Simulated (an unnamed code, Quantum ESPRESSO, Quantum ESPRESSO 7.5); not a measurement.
## Conductance against width: hexagonal BN layers between Cu(111) leads

Wanted: T at the Fermi level along a series, and its decay constant, for hexagonal BN layers between Cu(111) leads.

Calculated with Quantum ESPRESSO 7.5; plane-wave DFT, PBE, GBRV ultrasoft pseudopotentials (cross-check by the unnamed code with PAW datasets).

Report form: the programs' logs are mostly left out.

**1. The starting structure**

The cell holds 15 atoms: 13 Cu, 1 B and 1 N. Its edges and angles: a = 2.574 Å, b = 2.574 Å, c = 31.619 Å, α = 90.0°, β = 90.0°, γ = 60.0°. It derives from BN. Regions: left lead, 6 atoms (6 Cu); channel, 3 atoms (1 B, 1 N and 1 Cu); right lead, 6 atoms (6 Cu). The structure is stacked along c, and the current runs across the ab planes.

This run has no spin polarisation although its electron count is odd. A spin-polarised state was not tried and may lie lower.

**2. SCF with pw.x, 1 layer**

One periodic cell holds a stretch of lead, the junction and more lead; the atoms stay as built.

Input file j0.scf.in:

```
&control
  prefix = 'j0.scf'
  outdir = './out'
  pseudo_dir = './pseudo'
  calculation = 'scf'
  tprnfor = .true.
/
&system
  ibrav = 0
  nat = 15
  ntyp = 3
  ecutwfc = 40
  ecutrho = 200
  occupations = 'smearing'
  smearing = 'mv'
  degauss = 0.01
/
&electrons
  conv_thr = 1e-07
  mixing_beta = 0.25
  electron_maxstep = 120
  mixing_mode = 'local-TF'
/
ATOMIC_SPECIES
  Cu  63.5460  cu_pbe_v1.2.uspp.F.UPF
  B   10.8100  b_pbe_v1.4.uspp.F.UPF
  N   14.0070  n_pbe_v1.2.uspp.F.UPF
CELL_PARAMETERS angstrom
  2.57386868351903 0.00000000000000 0.00000000000000
  1.28693434175952 2.22903566593269 0.00000000000000
  0.00000000000000 0.00000000000000 31.61865975820285
ATOMIC_POSITIONS crystal
  Cu  0.000000000000 0.000000000000 0.000000000000
  Cu  0.333333333000 0.333333333000 0.066465656543
  Cu  0.666666667000 0.666666667000 0.132931313087
  Cu  0.000000000000 0.000000000000 0.199396969630
  Cu  0.333333333000 0.333333333000 0.265862626173
  Cu  0.666666667000 0.666666667000 0.332328282717
  B   0.666666667000 0.666666667000 0.433534343457
  N   0.000000000000 0.000000000000 0.433534343457
  Cu  0.666666667000 0.666666667000 0.534740404196
  Cu  0.000000000000 0.000000000000 0.601206060740
  Cu  0.333333333000 0.333333333000 0.667671717283
  Cu  0.666666667000 0.666666667000 0.734137373827
  Cu  0.000000000000 0.000000000000 0.800603030370
  Cu  0.333333333000 0.333333333000 0.867068686913
  Cu  0.666666667000 0.666666667000 0.933534343457
K_POINTS automatic
  11 11 1 0 0 0
```

Command:

```console
$ OMP_NUM_THREADS=1 mpirun -n 4 pw.x -nk 4 -in j0.scf.in > j0.scf.out
```

Hardware: 4 MPI ranks of Arm Neoverse N1, shared host.

Read from the output:

- free energy: -71781.1223 eV
- Fermi energy: 14.11 eV

The run needed 26 iterations to bring the estimated error under 1e-07 Ry; the largest force on any atom, held or free, is 0.23 eV/Å.

**3. The open system, 1 layer**

prefixt takes both regions from one run: the lead from 0 to bdl, the scattering region from bdl to bds (units of alat). ikind = 1 puts the same lead on both sides. The program's T_tot counts both spins in a run without spin; the tables below give T per spin.

Input file j0.cond.in:

```
&inputcond
  outdir = './out'
  prefixt = 'j0.scf'
  tran_file = 'j0.cond.dat'
  bdl = 2.4494897430
  bds = 12.2844883123
  ikind = 1
  ewind = 4.0
  epsproj = 1e-05
  nz1 = 7
  energy0 = 0.4
  denergy = -0.4
/
10
  0.00000000 0.00000000 0.01562500
  0.00000000 0.12500000 0.09375000
  0.00000000 0.25000000 0.09375000
  0.00000000 0.37500000 0.09375000
  0.00000000 0.50000000 0.04687500
  0.12500000 0.25000000 0.09375000
  0.12500000 0.37500000 0.18750000
  0.12500000 0.50000000 0.18750000
  0.25000000 0.50000000 0.09375000
  0.25000000 0.62500000 0.09375000
3
```

Command:

```console
$ OMP_NUM_THREADS=1 mpirun -n 4 pwcond.x -in j0.cond.in > j0.cond.out
```

This step gave:

- lead channels at the Fermi level, one spin: 0.7969
- transmission at the Fermi level, one spin: 0.04026
- conductance: 0.04026 G₀

Per spin; mean over the k mesh across the current. Open channels, zone mean against energy, zero at the Fermi level:

```
energy (eV)  open channels, zone mean
     -0.400                     0.797
      0.000                     0.797
      0.400                     0.891
```

Per spin; mean over the k mesh across the current. Transmission, zone mean against energy, zero at the Fermi level:

```
energy (eV)  transmission, zone mean
     -0.400                   0.0345
      0.000                   0.0403
      0.400                   0.0387
```

At 0.000 eV; k in fractions of b1, b2. Transmission by k point:

```
   k1     k2   weight         t  channels
    0      0  0.01562         0         0
    0  0.125  0.09375    0.2056         1
    0   0.25  0.09375   0.05903         1
    0  0.375  0.09375   0.02011         1
    0    0.5  0.04688   6.41e-4         1
0.125   0.25  0.09375   0.07764         1
0.125  0.375   0.1875   0.03118         1
0.125    0.5   0.1875  0.002195         1
 0.25    0.5  0.09375         0         0
 0.25  0.625  0.09375         0         0
```

**4. The same in the unnamed code, 1 layer**

As a check, the same structure is run in the unnamed code.

Level of this step: plane-wave DFT, PBE, unnamed-code PAW (unnamed code).

Input file input.yaml:

```yaml
crystal:
  lattice:
    - [2.5738686835, 0.0, 0.0]
    - [1.2869343418, 2.2290356659, 0.0]
    - [0.0, 0.0, 31.6186597582]
  atoms:
    - { symbol: Cu, position: [0.0, 0.0, 0.0] }
    - { symbol: Cu, position: [0.333333333, 0.333333333, 0.0664656565] }
    - { symbol: Cu, position: [0.666666667, 0.666666667, 0.1329313131] }
    - { symbol: Cu, position: [0.0, 0.0, 0.1993969696] }
    - { symbol: Cu, position: [0.333333333, 0.333333333, 0.2658626262] }
    - { symbol: Cu, position: [0.666666667, 0.666666667, 0.3323282827] }
    - { symbol: B, position: [0.666666667, 0.666666667, 0.4335343435] }
    - { symbol: "N", position: [0.0, 0.0, 0.4335343435] }
    - { symbol: Cu, position: [0.666666667, 0.666666667, 0.5347404042] }
    - { symbol: Cu, position: [0.0, 0.0, 0.6012060607] }
    - { symbol: Cu, position: [0.333333333, 0.333333333, 0.6676717173] }
    - { symbol: Cu, position: [0.666666667, 0.666666667, 0.7341373738] }
    - { symbol: Cu, position: [0.0, 0.0, 0.8006030304] }
    - { symbol: Cu, position: [0.333333333, 0.333333333, 0.8670686869] }
    - { symbol: Cu, position: [0.666666667, 0.666666667, 0.9335343435] }
kpoints:
  mp_grid: { grid: [11, 11, 1] }
hamiltonian:
  xc: pbe
scf:
  occupations: { method: fermi_dirac, width: 0.1 }
  convergence: { dr2_threshold: 1.0e-08 }
output:
  transmission: { leads: [[0, 3]], e_range: [-0.4, 0.4], de: 0.4, kmesh: [8, 8] }
  write_potential: true
  write_density: true
  volumetric_format: npy
  elf: true
```

Command:

```console
$ dft run input.yaml --threads 4 --pin off --max-ram 8192MiB --backend cpu --events-out ev --progress --plain --runs-dir out
```

Run time: 39 s. Hardware: 4 threads; peak memory 0.97 GiB.

This step gave:

- free energy: -86668.7141 eV
- energy at zero smearing: -86668.6527 eV
- smearing term TS: 0.1228 eV
- Fermi energy: 14.69 eV
- symmetry operations: 6
- transmission at the Fermi level, one spin: 0.04036
- lead channels at the Fermi level, one spin: 0.8906
- step of the lead's Hamiltonian over a period: 25.4 meV

Per spin; mean over the k mesh across the current. Transmission, zone mean against energy, zero at the Fermi level:

```
energy (eV)  transmission, zone mean
     -0.400                   0.0344
      0.000                   0.0404
      0.400                   0.0412
```

Per spin; mean over the k mesh across the current. Open channels, zone mean against energy, zero at the Fermi level:

```
energy (eV)  open channels, zone mean
     -0.400                     0.797
      0.000                     0.891
      0.400                     0.891
```

ELF in the ca plane at fractional y = 0.667, with atoms of Cu and B within 0.2 Å of it. It is the smooth field of the valence electrons, not physical close to the nuclei.

Values, 5 rows by 16 columns, each cell a mean:
```
0.32 0.21 0.19 0.22 0.19 0.21 0.32 0.16 0.17 0.51 0.39 0.09 0.27 0.24 0.21 0.20
0.62 0.23 0.25 0.24 0.26 0.22 0.63 0.19 0.15 0.12 0.20 0.10 0.47 0.39 0.25 0.24
0.30 0.21 0.19 0.22 0.19 0.20 0.30 0.16 0.16 0.53 0.40 0.09 0.25 0.24 0.21 0.20
0.19 0.20 0.18 0.19 0.18 0.20 0.20 0.18 0.17 0.66 0.46 0.10 0.20 0.21 0.18 0.18
0.19 0.20 0.18 0.19 0.18 0.20 0.19 0.17 0.17 0.66 0.46 0.10 0.20 0.21 0.18 0.18
```
Columns run along c (16.0 Å, from fractional 0.13 to 0.64 of the cell), rows up along a (2.6 Å). Atoms in or near the plane, at fractional coordinates: Cu at (0.13, 0.67), Cu at (0.33, 0.67), B at (0.43, 0.67), Cu at (0.53, 0.67).

Valence density in the ca plane at fractional y = 0.667, with atoms of Cu and B within 0.2 Å of it. It is the smooth field of the valence electrons, not physical close to the nuclei.

Ten steps, logarithmic in the rise over the least value, from '0' (0 e/Å³) to '9' (50 e/Å³), each cell a mean:
```
54200010000010002452000001211000013541001100
88410000000000014885100001111000026873000000
99510000000000015996100001111000037983100000
77310000000000014774100001111000025762000000
43100111000111001342000001211000012431001100
11000121101221000110000001211000000110011210
00000122101221000000000001221000000000012210
11000121000121000110000001211000001110011210
```
Columns run along c (16.0 Å, from fractional 0.13 to 0.64 of the cell), rows up along a (2.6 Å). Atoms in or near the plane, at fractional coordinates: Cu at (0.13, 0.67), Cu at (0.33, 0.67), B at (0.43, 0.67), Cu at (0.53, 0.67).

The unnamed code finds T = 0.0404 against pwcond's 0.0403.

**5. Self-consistent run, 2 layers**

Level of this step: plane-wave DFT, PBE, GBRV ultrasoft pseudopotentials (Quantum ESPRESSO 7.5).

System of this step: 2 layers of hexagonal BN between Cu(111) leads, 3.2 Å off each face. The cell holds 16 atoms: 12 Cu, 2 B and 2 N. Cell: a = 2.574 Å, b = 2.574 Å, c = 32.847 Å, α = 90.0°, β = 90.0°, γ = 60.0°. It derives from BN. Regions: left lead, 6 atoms (6 Cu); channel, 4 atoms (2 B and 2 N); right lead, 6 atoms (6 Cu). The structure is stacked along c, and the current runs across the ab planes.

Input file j1.scf.in:

```
&control
  prefix = 'j1.scf'
  outdir = './out'
  pseudo_dir = './pseudo'
  calculation = 'scf'
  tprnfor = .true.
/
&system
  ibrav = 0
  nat = 16
  ntyp = 3
  ecutwfc = 40
  ecutrho = 200
  occupations = 'smearing'
  smearing = 'mv'
  degauss = 0.01
/
&electrons
  conv_thr = 1e-07
  mixing_beta = 0.25
  electron_maxstep = 120
  mixing_mode = 'local-TF'
/
ATOMIC_SPECIES
  Cu  63.5460  cu_pbe_v1.2.uspp.F.UPF
  B   10.8100  b_pbe_v1.4.uspp.F.UPF
  N   14.0070  n_pbe_v1.2.uspp.F.UPF
CELL_PARAMETERS angstrom
  2.57386868351903 0.00000000000000 0.00000000000000
  1.28693434175952 2.22903566593269 0.00000000000000
  0.00000000000000 0.00000000000000 32.84710477835262
ATOMIC_POSITIONS crystal
  Cu  0.000000000000 0.000000000000 0.000000000000
  Cu  0.333333333000 0.333333333000 0.063979915248
  Cu  0.666666667000 0.666666667000 0.127959830495
  Cu  0.000000000000 0.000000000000 0.191939745743
  Cu  0.333333333000 0.333333333000 0.255919660991
  Cu  0.666666667000 0.666666667000 0.319899576238
  B   0.666666667000 0.666666667000 0.417320643379
  N   0.000000000000 0.000000000000 0.417320643379
  B   0.000000000000 0.000000000000 0.518699441373
  N   0.666666667000 0.666666667000 0.518699441373
  Cu  0.000000000000 0.000000000000 0.616120508514
  Cu  0.333333333000 0.333333333000 0.680100423762
  Cu  0.666666667000 0.666666667000 0.744080339009
  Cu  0.000000000000 0.000000000000 0.808060254257
  Cu  0.333333333000 0.333333333000 0.872040169505
  Cu  0.666666667000 0.666666667000 0.936020084752
K_POINTS automatic
  11 11 1 0 0 0
```

Command:

```console
$ OMP_NUM_THREADS=1 mpirun -n 4 pw.x -nk 4 -in j1.scf.in > j1.scf.out
```

Read from the output:

| Quantity | Value |
| --- | --- |
| free energy | -66650.8577 eV |
| Fermi energy | 13.20 eV |

**6. Transmission with pwcond.x, 2 layers**

j1.cond.in, as its differences from j0.cond.in of step 3:

```diff
@@ -2,6 +2,6 @@
   outdir = './out'
-  prefixt = 'j0.scf'
-  tran_file = 'j0.cond.dat'
+  prefixt = 'j1.scf'
+  tran_file = 'j1.cond.dat'
   bdl = 2.4494897430
-  bds = 12.2844883123
+  bds = 12.7617640287
   ikind = 1
```

Command:

```console
$ OMP_NUM_THREADS=1 mpirun -n 4 pwcond.x -in j1.cond.in > j1.cond.out
```

Read from the output:

* transmission at the Fermi level, one spin: 0.001936
* conductance: 0.001936 G₀

Per spin; mean over the k mesh across the current. Table of transmission, zone mean by energy, zero at the Fermi level:

```
energy (eV)  transmission, zone mean
     -0.400                  0.00150
      0.000                  0.00194
      0.400                  0.00222
```

T goes from 0.0403 to 0.00194, a factor of 21.

**7. Cross-check with the unnamed code, 2 layers**

Level of this step: plane-wave DFT, PBE, unnamed-code PAW (unnamed code).

input.yaml, the sections that differ from step 4:

```yaml
crystal:
  lattice:
    - [2.5738686835, 0.0, 0.0]
    - [1.2869343418, 2.2290356659, 0.0]
    - [0.0, 0.0, 32.8471047784]
  atoms:
    - { symbol: Cu, position: [0.0, 0.0, 0.0] }
    - { symbol: Cu, position: [0.333333333, 0.333333333, 0.0639799152] }
    - { symbol: Cu, position: [0.666666667, 0.666666667, 0.1279598305] }
    - { symbol: Cu, position: [0.0, 0.0, 0.1919397457] }
    - { symbol: Cu, position: [0.333333333, 0.333333333, 0.255919661] }
    - { symbol: Cu, position: [0.666666667, 0.666666667, 0.3198995762] }
    - { symbol: B, position: [0.666666667, 0.666666667, 0.4173206434] }
    - { symbol: "N", position: [0.0, 0.0, 0.4173206434] }
    - { symbol: B, position: [0.0, 0.0, 0.5186994414] }
    - { symbol: "N", position: [0.666666667, 0.666666667, 0.5186994414] }
    - { symbol: Cu, position: [0.0, 0.0, 0.6161205085] }
    - { symbol: Cu, position: [0.333333333, 0.333333333, 0.6801004238] }
    - { symbol: Cu, position: [0.666666667, 0.666666667, 0.744080339] }
    - { symbol: Cu, position: [0.0, 0.0, 0.8080602543] }
    - { symbol: Cu, position: [0.333333333, 0.333333333, 0.8720401695] }
    - { symbol: Cu, position: [0.666666667, 0.666666667, 0.9360200848] }
# kpoints, hamiltonian, scf, output: as in step 4
```

Command:

```console
$ dft run input.yaml --threads 4 --pin off --max-ram 8192MiB --backend cpu --events-out ev --progress --plain --runs-dir out
```

Run time: 21 s. Hardware: 4 threads; peak memory 0.97 GiB.

This step gave:

| Property | Result |
| --- | --- |
| free energy | -80585.8582 eV |
| energy at zero smearing | -80585.8067 eV |
| smearing term TS | 0.1031 eV |
| Fermi energy | 13.75 eV |
| symmetry operations | 12 |
| transmission at the Fermi level, one spin | 0.001938 |
| lead channels at the Fermi level, one spin | 0.7969 |
| step of the lead's Hamiltonian over a period | 980.5 meV |

Per spin; mean over the k mesh across the current. Table of transmission, zone mean by energy, zero at the Fermi level:

```
energy (eV)  transmission, zone mean
     -0.400                  0.00151
      0.000                  0.00194
      0.400                  0.00172
```

The unnamed code finds T = 0.00194 against pwcond's 0.00194.

**8. SCF with pw.x, 3 layers**

Level of this step: plane-wave DFT, PBE, GBRV ultrasoft pseudopotentials (Quantum ESPRESSO 7.5).

System of this step: 3 layers of hexagonal BN between Cu(111) leads, 3.2 Å off each face. The cell holds 19 atoms: 13 Cu, 3 B and 3 N. Cell: a = 2.574 Å, b = 2.574 Å, c = 38.279 Å, α = 90.0°, β = 90.0°, γ = 60.0°. It derives from BN. Regions: left lead, 6 atoms (6 Cu); channel, 7 atoms (3 B, 3 N and 1 Cu); right lead, 6 atoms (6 Cu). The structure is stacked along c, and the current runs across the ab planes.

Input file j2.scf.in:

```
&control
  prefix = 'j2.scf'
  outdir = './out'
  pseudo_dir = './pseudo'
  calculation = 'scf'
  tprnfor = .true.
/
&system
  ibrav = 0
  nat = 19
  ntyp = 3
  ecutwfc = 40
  ecutrho = 200
  occupations = 'smearing'
  smearing = 'mv'
  degauss = 0.01
/
&electrons
  conv_thr = 1e-07
  mixing_beta = 0.25
  electron_maxstep = 120
  mixing_mode = 'local-TF'
/
ATOMIC_SPECIES
  Cu  63.5460  cu_pbe_v1.2.uspp.F.UPF
  B   10.8100  b_pbe_v1.4.uspp.F.UPF
  N   14.0070  n_pbe_v1.2.uspp.F.UPF
CELL_PARAMETERS angstrom
  2.57386868351903 0.00000000000000 0.00000000000000
  1.28693434175952 2.22903566593269 0.00000000000000
  0.00000000000000 0.00000000000000 38.27865975820286
ATOMIC_POSITIONS crystal
  Cu  0.000000000000 0.000000000000 0.000000000000
  Cu  0.333333333000 0.333333333000 0.054901477563
  Cu  0.666666667000 0.666666667000 0.109802955126
  Cu  0.000000000000 0.000000000000 0.164704432688
  Cu  0.333333333000 0.333333333000 0.219605910251
  Cu  0.666666667000 0.666666667000 0.274507387814
  B   0.666666667000 0.666666667000 0.358104881044
  N   0.000000000000 0.000000000000 0.358104881044
  B   0.000000000000 0.000000000000 0.445098522437
  N   0.666666667000 0.666666667000 0.445098522437
  B   0.666666667000 0.666666667000 0.532092163830
  N   0.000000000000 0.000000000000 0.532092163830
  Cu  0.666666667000 0.666666667000 0.615689657060
  Cu  0.000000000000 0.000000000000 0.670591134623
  Cu  0.333333333000 0.333333333000 0.725492612186
  Cu  0.666666667000 0.666666667000 0.780394089749
  Cu  0.000000000000 0.000000000000 0.835295567312
  Cu  0.333333333000 0.333333333000 0.890197044874
  Cu  0.666666667000 0.666666667000 0.945098522437
K_POINTS automatic
  11 11 1 0 0 0
```

Command:

```console
$ OMP_NUM_THREADS=1 mpirun -n 4 pw.x -nk 4 -in j2.scf.in > j2.scf.out
```

This step gave:

```
free energy  : -72508.0641 eV
Fermi energy : 12.80 eV
```

**9. The open system, 3 layers**

j2.cond.in, as its differences from j1.cond.in of step 6:

```diff
@@ -2,6 +2,6 @@
   outdir = './out'
-  prefixt = 'j1.scf'
-  tran_file = 'j1.cond.dat'
+  prefixt = 'j2.scf'
+  tran_file = 'j2.cond.dat'
   bdl = 2.4494897430
-  bds = 12.7617640287
+  bds = 14.8720329072
   ikind = 1
```

Command:

```console
$ OMP_NUM_THREADS=1 mpirun -n 4 pwcond.x -in j2.cond.in > j2.cond.out
```

Hardware: 4 MPI ranks.

This step gave:

* lead channels at the Fermi level, one spin: 0.8906
* transmission at the Fermi level, one spin: 9.68e-5
* conductance: 9.68e-5 G₀

Per spin; mean over the k mesh across the current. Transmission, zone mean against energy, zero at the Fermi level:

```
energy (eV)  transmission, zone mean
     -0.400                   6.9e-5
      0.000                   9.7e-5
      0.400                   4.9e-5
```

At 0.000 eV; k in fractions of b1, b2. Transmission by k point:

```
   k1     k2   weight        t  channels
    0      0  0.01562        0         0
    0  0.125  0.09375  7.56e-4         1
    0   0.25  0.09375  8.57e-5         1
    0  0.375  0.09375  4.50e-6         1
    0    0.5  0.04688  8.80e-6         1
0.125   0.25  0.09375  1.43e-4         1
0.125  0.375   0.1875  1.94e-5         1
0.125    0.5   0.1875  1.00e-7         1
 0.25    0.5  0.09375  1.50e-7         1
 0.25  0.625  0.09375        0         0
```

T goes from 0.00194 to 9.7e-5, a factor of 20.

**10. The same in the unnamed code, 3 layers**

Level of this step: plane-wave DFT, PBE, unnamed-code PAW (unnamed code).

Input file input.yaml:

```yaml
crystal:
  lattice:
    - [2.5738686835, 0.0, 0.0]
    - [1.2869343418, 2.2290356659, 0.0]
    - [0.0, 0.0, 38.2786597582]
  atoms:
    - { symbol: Cu, position: [0.0, 0.0, 0.0] }
    - { symbol: Cu, position: [0.333333333, 0.333333333, 0.0549014776] }
    - { symbol: Cu, position: [0.666666667, 0.666666667, 0.1098029551] }
    - { symbol: Cu, position: [0.0, 0.0, 0.1647044327] }
    - { symbol: Cu, position: [0.333333333, 0.333333333, 0.2196059103] }
    - { symbol: Cu, position: [0.666666667, 0.666666667, 0.2745073878] }
    - { symbol: B, position: [0.666666667, 0.666666667, 0.358104881] }
    - { symbol: "N", position: [0.0, 0.0, 0.358104881] }
    - { symbol: B, position: [0.0, 0.0, 0.4450985224] }
    - { symbol: "N", position: [0.666666667, 0.666666667, 0.4450985224] }
    - { symbol: B, position: [0.666666667, 0.666666667, 0.5320921638] }
    - { symbol: "N", position: [0.0, 0.0, 0.5320921638] }
    - { symbol: Cu, position: [0.666666667, 0.666666667, 0.6156896571] }
    - { symbol: Cu, position: [0.0, 0.0, 0.6705911346] }
    - { symbol: Cu, position: [0.333333333, 0.333333333, 0.7254926122] }
    - { symbol: Cu, position: [0.666666667, 0.666666667, 0.7803940897] }
    - { symbol: Cu, position: [0.0, 0.0, 0.8352955673] }
    - { symbol: Cu, position: [0.333333333, 0.333333333, 0.8901970449] }
    - { symbol: Cu, position: [0.666666667, 0.666666667, 0.9450985224] }
kpoints:
  mp_grid: { grid: [11, 11, 1] }
hamiltonian:
  xc: pbe
scf:
  occupations: { method: fermi_dirac, width: 0.1 }
  convergence: { dr2_threshold: 1.0e-08 }
output:
  transmission: { leads: [[0, 3]], e_range: [-0.4, 0.4], de: 0.4, kmesh: [8, 8] }
  write_potential: true
  write_density: true
  volumetric_format: npy
```

Command:

```console
$ dft run input.yaml --threads 4 --pin off --max-ram 8192MiB --backend cpu --events-out ev --progress --plain --runs-dir out
```

Run time: 48 s. Hardware: 4 threads; peak memory 1.2 GiB.

This step gave:

* free energy: -87753.3716 eV
* energy at zero smearing: -87753.3099 eV
* smearing term TS: 0.1234 eV
* Fermi energy: 13.25 eV
* symmetry operations: 6
* transmission at the Fermi level, one spin: 9.17e-5
* step of the lead's Hamiltonian over a period: 13.6 meV

Per spin; mean over the k mesh across the current. Transmission, zone mean against energy, zero at the Fermi level:

```
energy (eV)  transmission, zone mean
     -0.400                   6.6e-5
      0.000                   9.2e-5
      0.400                   7.9e-5
```

The unnamed code finds T = 9.2e-5 against pwcond's 9.7e-5.

(Continued in part 2 of 2.)

[Logs are printed without paths, hosts, clocks, repeated set-up lines and the standing remarks that a program may print on its own settings, such as how far it seeks lower states.]

[Hosts, paths, dates, database ids (printed as entryN), source tags and the programs' standing remarks are cut or masked in the printed files.]

[Maps of the electrostatic potential energy from the unnamed code leave out the sawtooth potential of an applied field or a dipole correction, so their vacuum need not be flat; planar profiles and work functions include it.]
